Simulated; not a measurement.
# Simulated STM of 1T-SiSSe on Au(111), part 2 of 3

What would an STM show on 1T-SiSSe on Au(111) at several biases?

Plane-wave DFT, PBE-D3(BJ), built-in PAW (the session's first sound run).

So far. Step 2 (Relaxing the slab): The work function of the upper face is 5.01 eV.

## Step 3: Images and spectra

This step: plane-wave DFT, PBE-D3(BJ), built-in PAW; Tersoff-Hamann images.

In the Tersoff-Hamann model the current follows the density of the states between the Fermi level and the bias, at the tip's place. That density is a faint tail, so the mesh is dense, empty bands are added and converged tightly, and narrow windows give the spectrum.

Input file input.yaml:

```yaml
crystal:
  lattice:
    - [5.8976329998, 0.0, 0.0]
    - [-2.9488164999, 5.1075, 0.0]
    - [0.0, 0.0, 28.9904106925]
  atoms:
    - { symbol: Au, position: [0.0, 0.0, 0.2932003996] }
    - { symbol: Au, position: [0.0, 0.5, 0.2932003996] }
    - { symbol: Au, position: [0.5, 0.0, 0.2932003996] }
    - { symbol: Au, position: [0.5, 0.5, 0.2932003996] }
    - { symbol: Au, position: [0.3333333333, 0.1666666667, 0.3744544778] }
    - { symbol: Au, position: [0.3333333333, 0.6666666667, 0.3744544778] }
    - { symbol: Au, position: [0.8333333333, 0.1666666667, 0.3744544778] }
    - { symbol: Au, position: [0.8333333333, 0.6666666667, 0.3744544778] }
    - { symbol: Au, position: [0.1683075127, 0.3339927325, 0.4540702102] }
    - { symbol: Au, position: [0.1666666667, 0.8333333333, 0.4535339334] }
    - { symbol: Au, position: [0.6660072675, 0.3343147802, 0.4540702102] }
    - { symbol: Au, position: [0.6656852198, 0.8316924873, 0.4540702102] }
    - { symbol: Au, position: [-0.0008318284, -0.0010190746, 0.533874536] }
    - { symbol: Au, position: [0.0010190746, 0.5001872462, 0.533874536] }
    - { symbol: Au, position: [0.4998127538, 0.0008318284, 0.533874536] }
    - { symbol: Au, position: [0.5, 0.5, 0.5353444799] }
    - { symbol: Se, position: [0.5, 0.5, 0.6269183641] }
    - { symbol: Se, position: [0.8333333333, 0.1666666667, 0.6257662148] }
    - { symbol: Se, position: [0.1666666667, 0.8333333333, 0.6257196653] }
    - { symbol: Si, position: [0.5000447987, 0.1647041527, 0.6767820864] }
    - { symbol: Si, position: [0.8352958473, 0.835340646, 0.6767820864] }
    - { symbol: Si, position: [0.164659354, 0.4999552013, 0.6767820864] }
    - { symbol: S, position: [0.4998971807, 0.832559754, 0.7207710929] }
    - { symbol: S, position: [0.8326625733, 0.5001028193, 0.7207710929] }
    - { symbol: S, position: [0.167440246, 0.1673374267, 0.7207710929] }
kpoints:
  mp_grid: { grid: [12, 12, 1] }
hamiltonian:
  xc: pbe
  dispersion: d3bj
scf:
  occupations: { method: fermi_dirac, width: 0.05 }
  convergence: { dr2_threshold: 1.0e-09 }
  n_extra_bands: 46
efield:
  axis: 3
  dipole_correction: true
  ramp_position: 0.97
  ramp_width: 0.06
output:
  band_densities:
    - { e_range: [-0.3, 0] }
    - { e_range: [-1.0, 0] }
    - { e_range: [-2.0, 0] }
    - { e_range: [0, 0.3] }
    - { e_range: [0, 1.0] }
    - { e_range: [0, 2.0] }
    - { e_range: [-2.0, -1.8] }
    - { e_range: [-1.8, -1.6] }
    - { e_range: [-1.6, -1.4] }
    - { e_range: [-1.4, -1.2] }
    - { e_range: [-1.2, -1.0] }
    - { e_range: [-1.0, -0.8] }
    - { e_range: [-0.8, -0.6] }
    - { e_range: [-0.6, -0.4] }
    - { e_range: [-0.4, -0.2] }
    - { e_range: [-0.2, 0.0] }
    - { e_range: [0.0, 0.2] }
    - { e_range: [0.2, 0.4] }
    - { e_range: [0.4, 0.6] }
    - { e_range: [0.6, 0.8] }
    - { e_range: [0.8, 1.0] }
    - { e_range: [1.0, 1.2] }
    - { e_range: [1.2, 1.4] }
    - { e_range: [1.4, 1.6] }
    - { e_range: [1.6, 1.8] }
    - { e_range: [1.8, 2.0] }
  band_residual_tolerance: 0.0001
  dos: { projected: true, e_range: [-5, 4] }
  write_potential: true
  write_density: true
  volumetric_format: npy
```

Started as:

```
dft run input.yaml --threads 4 --pin off --max-ram 12288MiB --backend cpu --events-out ev --progress --plain --runs-dir out
```

Numbers of over 12 decimals in the logs are rounded to 6 here.

The program printed:

```text
[...]
Crystal: 25 atoms, lattice volume = 873.254 Å³
Basis set: ecut = 420 eV, 16945 PW (Γ)
Bands: 237, of which v1, the nominal top of the filled ones, is band 191 counted from 1 (190 counted from 0)
Symmetry: 3 space group operations
[...]
k-points: 26 of 144 (time reversal used)
[...]
SCF iter   1: F=—  HF=-231422.759130 eV  |F-HF|=—  |Δ(HF+E_count)|=         —  Δρ=3.31e-3  dr2=3.66e0  ethr=1.77e-3  p=-0.062 e·Å  D=-1.28e-2 V/Å  ΔV_dip=0.37 eV  dr2_dipole=1.88e0  V_vac-E_F(+/−)=5.02/4.65 eV  ⟨swp⟩=7.4  Hψ=26151  notcnv=0  defer=698
[...]
SCF iter  11: F=-231422.656038 eV  HF=-231422.656038 eV  |F-HF|=5.82e-11  |Δ(HF+E_count)|=   1.54e-9  Δρ=1.13e-7  dr2=1.85e-10  ethr=1.00e-12  p=0.027 e·Å  D=5.65e-3 V/Å  ΔV_dip=-0.16 eV  dr2_dipole=8.73e-13  V_vac-E_F(+/−)=5.01/5.17 eV  ⟨swp⟩=21.0  Hψ=32872  notcnv=0
SCF 1 converged in 11 iterations: F = -231422.656038 eV  dr2 = 1.85e-10
[...]
SCF converged after 11 iterations
Free energy (F): -231422.656038 eV
[...]
Internal energy: -231422.607791 eV  (E = F + TS)
E sigma→0 (E₀):  -231422.631914 eV
Entropy (-TS):   -0.048247 eV (-1.930 meV/atom)
Fermi energy:    5.624771 eV
Dipole field:    D = 0.005653 V/Å  (p = 0.027283 e·Å, saw-weighted, corrected)
Work function:   Φ+ = 5.0067 eV   Φ− = 5.1706 eV
[...]
--- Band table (eV; the first three rows and the last of 26) ---
  k-point 0: bands = [... 187 lower, 5.5318, 5.5318, 5.7519, 6.3282, 6.3282, 6.5547, 6.5917, 6.6609, ... 42 higher]
  k-point 1: bands = [... 187 lower, 5.3154, 5.5114, 5.6146, 5.7708, 6.1772, 6.3097, 6.6258, 6.6620, ... 42 higher]
  k-point 2: bands = [... 187 lower, 4.8571, 5.4710, 5.5480, 5.5949, 6.0005, 6.1433, 6.3436, 6.6766, ... 42 higher]
  k-point 25: bands = [... 187 lower, 4.1440, 4.1627, 5.1434, 5.1615, 5.2559, 5.9462, 6.0067, 6.0223, ... 42 higher]
--- Band densities, each state counted as filled ---
  window                                       electrons  max residual (eV)  cut levels
  e_range: [-0.3, 0]                            2.444444             2.6e-6           0
  e_range: [-1, 0]                              6.583333             2.6e-6           0
  e_range: [-2, 0]                             30.958333             2.6e-6           0
  e_range: [0, 0.3]                             1.180556             2.3e-5           0
  e_range: [0, 1]                               5.902778             3.5e-5           0
  e_range: [0, 2]                              15.263889             3.5e-5           0
  e_range: [-2, -1.8]                          10.513889             1.8e-6           0
  e_range: [-1.8, -1.6]                         7.402778             1.7e-6           0
  e_range: [-1.6, -1.4]                         3.347222             1.9e-6           0
  e_range: [-1.4, -1.2]                         1.916667             1.7e-6           0
  e_range: [-1.2, -1]                           1.194444             1.6e-6           0
  e_range: [-1, -0.8]                           1.666667             1.6e-6           0
  e_range: [-0.8, -0.6]                         0.750000             1.5e-6           0
  e_range: [-0.6, -0.4]                         0.861111             1.7e-6           0
  e_range: [-0.4, -0.2]                         1.361111             1.7e-6           0
  e_range: [-0.2, 0]                            1.944444             2.6e-6           0
  e_range: [0, 0.2]                             0.763889             2.0e-5           0
  e_range: [0.2, 0.4]                           0.833333             2.3e-5           0
  e_range: [0.4, 0.6]                           2.166667             2.8e-5           0
  e_range: [0.6, 0.8]                           1.527778             3.5e-5           0
  e_range: [0.8, 1]                             0.611111             7.5e-6           0
  e_range: [1, 1.2]                             1.736111             2.5e-5           0
  e_range: [1.2, 1.4]                           2.333333             2.2e-5           0
  e_range: [1.4, 1.6]                           1.930556             3.3e-5           0
  e_range: [1.6, 1.8]                           1.194444             2.7e-5           0
  e_range: [1.8, 2]                             2.166667             1.6e-5           0
```

Elapsed: 5.8 min, on 4 threads of Arm Neoverse V1, shared host; peak memory 7.6 GiB.

Reading the cycles: dr2 is the Hartree energy of the density residual (eV), the measure of convergence; HF is the Harris–Foulkes estimate of the energy, which meets the free energy F at convergence.

This step gave:

```yaml
energy_at_zero_smearing: -231422.6319 eV
work_function_upper_face: 5.007 eV
work_function_lower_face: 5.171 eV
dipole_along_the_normal: 0.02728 e·Å
decay_constant_at_minus_0p3_v: 1.269 Å⁻¹
decay_constant_at_minus_1_v: 1.300 Å⁻¹
decay_constant_at_minus_2_v: 1.386 Å⁻¹
decay_constant_at_plus_0p3_v: 1.248 Å⁻¹
decay_constant_at_plus_1_v: 1.202 Å⁻¹
decay_constant_at_plus_2_v: 1.052 Å⁻¹
step_between_the_vacuum_levels: -0.1639 eV
```

Tip height over the top atom over a1 and a2. Constant current at the density 1.583e-06 e/Å^3, sample bias +0.3 V.

Ten even steps from '_' (3.39 Å) to '@' (3.65 Å):
```
..--==++++++++==--::..::::------::..____
::==++******++==--::::::::--::::..______
--++**####**++==--::::::----::..______..
==++**##**++==----::--------::..____..::
==++****++==--------====++==--::....::--
==++++++==--------==++****++==--::::----
======--::::::--++**########++==--------
----::......::==**##%%@@%%##**++--------
::..______..--++##@@@@@@@@##**==--::::::
..________::==##%%@@@@@@%%##++==--::::..
..______..--++##@@@@@@@@##**==--::::::..
::......::==**##%%@@%%##**++----::::::::
--::::::--++**########++==--------------
----::----==++****++==--::::::--====++==
==--------====++==--::....::--==++++++++
==--::::--------::..____..::--++******++
--::::::::----::..______..--==++****++==
::::::::------::..______::--++++**++++--
....::--------::..____..::--==++++==--::
..::--========--::......::--====----::..
```
Columns: a1 from 0 to 0.95; rows upwards: a2 from 0 to 0.95.

Tip height over the top atom over a1 and a2. Constant current at the density 7.724e-06 e/Å^3, sample bias +1 V.

Ten even steps from '_' (3.44 Å) to '@' (3.56 Å):
```
::==++######**++==--::--====++==--::....
--++##%%@@%%##++==--::--------::..____..
==**%%@@@@%%##++==--::::----::..______::
++##@@@@@@##**==--::::------::..____..--
**##%%%%##**++--------====--::......::==
**####**++==------==++++++++--::::::--++
++++++==--::::--==++**####**++--------==
====--::....::--++##%%%%%%##++==------==
--::..____..::++##%%@@@@%%##++==--::----
::..______..--**%%@@@@@@%%**++--::::::::
::..____..::++##%%@@@@%%##++==--::------
--::....::--++##%%%%%%##++==------======
==--::::--==++**####**++--------==++**++
++==------==++++++++--::::::--++**####**
**++--------====--::......::==**##%%%%##
**==--::::------::..____..--++##@@@@@@##
++==--::::----::..______::==**%%@@@@%%##
==--::--------::..____..--++##%%@@%%##**
--::--====++==--::....::==**######**++==
::--==++****++==--::::--==++****++==--::
```
Columns: a1 from 0 to 0.95; rows upwards: a2 from 0 to 0.95.

Tip height over the top atom over a1 and a2. Constant current at the density 1.734e-06 e/Å^3, sample bias -0.3 V.

Ten even steps from '_' (3.44 Å) to '@' (3.59 Å):
```
::--++********++--::....::--------::::..
--++**######**++--..____....::::::....::
==**##%%%%##**==::________............::
++**##%%##**++--..______..::::......::--
++**####**++--::..__..::------::....::--
++******++--::....::--==++++==--::::::--
==++++==--::::::--==****##**++--::..::--
------::::..::--++##%%%%%%##++--......::
::::::......--++##%%@@@@%%##==::______..
::........::==**%%@@@@@@%%**--..______..
::::......--++##%%@@@@%%**==::______..::
--::::..::--++**%%%%%%##++--..__..::----
==--::..::--==**####**++--::....--======
++--::....::--==++++==--::..::--==++****
++--..____..::------::....::--++**####**
==--..______..::::......::--++**##%%##**
==::______....::........::==**##%%%%##++
--..____..::::::::....::--==**######**==
::....::--------::::..::--==++******==--
::::--==++++++==--::::::--====++++==--::
```
Columns: a1 from 0 to 0.95; rows upwards: a2 from 0 to 0.95.

Tip height over the top atom over a1 and a2. Constant current at the density 4.454e-06 e/Å^3, sample bias -1 V.

Ten even steps from '_' (3.44 Å) to '@' (3.55 Å):
```
==++++++++======++**##%%%%##**==::..::::
--==++++====++++##%%@@@@%%##++--..__..::
--========++++##%%@@@@@@%%**==::______..
--========++**##%%@@@@@@##++--..____..::
++++++====++**##%%@@@@%%**==::....::--==
**++++==--==++**##%%%%##++==--::--==++**
##++==--::--==++**####**++======++**####
##++--....::--==++******++++++**##%%%%%%
**==::____..::==++**********##%%@@@@@@%%
++::..____..--==++********##%%@@@@@@@@##
==::____..::==++**********##%%@@@@@@%%**
--....::--==++******++++++**##%%%%%%##++
--::--==++**####**++======++**######++==
====++**##%%%%##++==--::--==++****++++==
++**##%%@@@@%%**==::....::--==++++++====
**##%%@@@@@@##++--..____..::==========++
##%%@@@@@@%%**==::______..--========++++
##%%@@@@%%##++--..__..::--==++++====++++
**##%%%%##**==::..::::==++++++++======++
++**####**++------==++**####**++==----==
```
Columns: a1 from 0 to 0.95; rows upwards: a2 from 0 to 0.95.

Density over a1 and a2. Constant height 3.5 Å over the top atom, sample bias -2 V.

Ten even steps from '0' (1.23 × 1e-5 e/Å³) to '9' (2.25 × 1e-5 e/Å³):
```
33321001356775421112
11100013578986421011
10000024799985310001
10000135899864210011
21000246788753111122
32101245676431112344
43111234543211134565
53111123321101356787
53100111110012478997
42100111000013689986
31001111100124789975
11112332110135688753
11234543211134565431
12456764311123443211
24688875311112221000
35899864210011100001
47999753100011100002
57898642101111100013
56775421112333210113
45543211134554321113
```
Columns: a1 from 0 to 0.95; rows upwards: a2 from 0 to 0.95.

The local density of states 4 A over the top atom by energy, zero at the Fermi level; values in e/(Å³ eV):

```
energy (eV)  mean over the cell  over S (atom 23)  over Si (atom 20)  over Se (atom 17)
      -1.90              2.9e-6            4.2e-6             2.3e-6             2.0e-6
      -1.70              3.9e-6            5.5e-6             3.4e-6             3.3e-6
      -1.50              3.4e-6            4.7e-6             2.9e-6             2.4e-6
      -1.30              1.8e-6            2.4e-6             1.7e-6             1.4e-6
      -1.10              1.6e-6            1.9e-6             1.5e-6             1.5e-6
      -0.90              1.0e-6            1.3e-6             9.3e-7             8.2e-7
      -0.70              8.2e-7            1.1e-6             7.1e-7             5.1e-7
      -0.50              7.9e-7            9.2e-7             6.8e-7             9.0e-7
      -0.30              1.2e-6            1.2e-6             1.1e-6             1.4e-6
      -0.10              2.2e-6            2.0e-6             2.1e-6             2.7e-6
       0.10              1.8e-6            1.8e-6             1.6e-6             2.3e-6
       0.30              1.4e-6            1.2e-6             1.2e-6             2.0e-6
       0.50              2.8e-6            2.5e-6             2.5e-6             3.3e-6
       0.70              3.1e-6            2.9e-6             2.8e-6             3.1e-6
       0.90              2.4e-6            2.4e-6             2.4e-6             2.5e-6
       1.10              9.3e-6            8.7e-6             9.4e-6             9.3e-6
       1.30              1.7e-6            1.0e-6             2.2e-6             2.1e-6
       1.50              1.5e-5            1.4e-5             1.7e-5             1.4e-5
       1.70              9.2e-7            4.9e-7             1.2e-6             2.1e-7
       1.90              1.7e-5            1.7e-5             1.7e-5             1.5e-5
```

States from 0 to 2 eV. Table of planar mean of the window's density by height over the top atom:

```csv
height over the top atom (Å),planar mean of the window's density (e/Å³)
1.50,0.00341
1.75,0.00181
2.00,9.7e-4
2.25,5.3e-4
2.50,3.0e-4
2.75,1.7e-4
3.00,9.5e-5
3.25,5.5e-5
3.50,3.2e-5
3.75,1.9e-5
4.00,1.1e-5
4.25,6.6e-6
4.50,3.9e-6
4.75,2.4e-6
5.00,1.4e-6
5.25,8.6e-7
5.50,5.2e-7
5.75,3.2e-7
6.00,2.0e-7
6.25,1.2e-7
6.50,7.8e-8
6.75,5.0e-8
```

Projected DOS per atom over height of the atomic layer and energy from the Fermi level. Layers: Au4 Au4 Au4 Au4 Se3 Si3 S3 from below.

Values in states/eV, 22 rows by 7 columns, each cell a mean:
```
0.28 0.18 0.16 0.17 0.28 0.95 0.28
0.18 0.21 0.21 0.21 0.12 0.37 0.12
0.16 0.16 0.17 0.15 0.03 0.11 0.06
0.15 0.19 0.21 0.16 0.06 0.21 0.11
0.16 0.21 0.22 0.18 0.10 0.24 0.15
0.17 0.20 0.21 0.21 0.24 0.45 0.30
0.24 0.27 0.26 0.27 0.27 0.42 0.29
0.20 0.19 0.19 0.21 0.25 0.37 0.23
0.30 0.27 0.28 0.29 0.18 0.25 0.17
0.21 0.16 0.15 0.20 0.15 0.18 0.13
0.33 0.29 0.27 0.35 0.15 0.13 0.11
0.30 0.28 0.28 0.28 0.15 0.02 0.08
0.24 0.20 0.22 0.22 0.71 0.09 0.22
1.09 0.90 0.88 0.97 1.33 0.10 0.70
2.78 3.04 2.72 1.92 1.04 0.09 0.73
2.53 1.88 1.70 1.81 0.73 0.12 0.84
3.25 1.74 2.04 2.52 0.63 0.19 0.98
2.49 1.61 1.94 2.30 0.59 0.25 1.14
2.96 1.61 1.43 2.31 0.44 0.28 0.86
3.03 2.40 2.24 3.16 0.47 0.36 0.83
1.90 2.56 2.84 2.87 0.60 0.50 0.86
1.43 1.90 1.89 1.46 0.54 0.37 0.55
```
Columns: height of the atomic layer (Å) from 8.5 to 20.9 (not evenly spaced); rows upwards: energy from the Fermi level (eV) from -4.97 to 3.92.

Band density in the ca plane at fractional y = 0.500, with atoms of Au and Se and Si and S within 0.2 Å of it.

Values in units of 1e-2 Å⁻³, 9 rows by 16 columns, each cell a mean:
```
0.9 0.3 0.4 0.4 0.5 0.4 1.8 1.0 0.3 0.2 0.2 0.3 0.4 0.1 0.0 0.0
0.4 0.6 0.7 0.5 0.9 0.4 0.5 0.5 0.2 0.2 0.1 0.6 0.3 0.1 0.0 0.0
0.4 0.6 0.7 0.4 1.0 0.4 0.5 0.4 0.3 0.4 0.2 0.3 0.7 0.1 0.0 0.0
0.7 0.4 0.4 0.4 0.5 0.5 1.6 1.0 0.5 0.7 0.5 0.2 0.3 0.1 0.0 0.0
1.6 0.3 0.4 0.3 0.4 0.7 3.6 2.4 0.6 0.0 0.7 0.3 0.2 0.1 0.0 0.0
0.5 0.4 0.5 0.4 0.6 0.4 1.1 0.5 0.4 0.5 0.5 0.3 0.2 0.1 0.0 0.0
0.3 0.7 0.9 0.5 1.1 0.4 0.4 0.4 0.1 0.1 0.7 0.5 0.1 0.0 0.0 0.0
0.5 0.5 0.6 0.5 0.8 0.4 0.7 0.6 0.1 0.1 0.6 0.5 0.1 0.0 0.0 0.0
1.3 0.3 0.4 0.4 0.4 0.4 2.6 1.3 0.3 0.1 0.6 0.4 0.1 0.0 0.0 0.0
```
Columns run along c (16.0 Å, from fractional 0.30 to 0.86 of the cell), rows up along a (5.9 Å). Atoms in or near the plane, at fractional coordinates: Au at (0.53, 0.00), Au at (0.54, 0.50), Se at (0.63, 0.50), Si at (0.68, 0.16), S at (0.72, 0.83).

Band density in the ca plane at fractional y = 0.500, with atoms of Au and Se and Si and S within 0.2 Å of it.

Ten even steps from '0' (-0.03 Å⁻³) to '9' (0.13 Å⁻³), each cell a mean:
```
22222234674422211112222222211111111111111111
22222222343322222111122222221111111111111111
22332222222222222111223212221111111111111111
23332222222222222211122222221111111111111111
22332222222222222222112222211111111111111111
22222222232222232222212222211111111111111111
22222234464322332232221222111111111111111111
22222248888722330133222221111111111111111111
22222246675522331233222221111111111111111111
22222223342222232222222121111111111111111111
22332222222222222222222111111111111111111111
23332222222221111122222211111111111111111111
22332222222221111222222211111111111111111111
22222222232222111222222211111111111111111111
22222223453322111122222211111111111111111111
22222236895532111122222222111111111111111111
```
Columns run along c (16.0 Å, from fractional 0.42 to 0.97 of the cell), rows up along a (5.9 Å). Atoms in or near the plane, at fractional coordinates: Au at (0.53, 0.00), Au at (0.54, 0.50), Se at (0.63, 0.50), Si at (0.68, 0.16), S at (0.72, 0.83).

(Part 2 of 3 ends here.)

[Logs are printed without paths, hosts, clocks, repeated set-up lines and the standing remarks that a program may print on its own settings, such as how far it seeks lower states.]

[Hosts, paths, dates, database ids (printed as entryN), source tags and the programs' standing remarks are cut or masked in the printed files.]
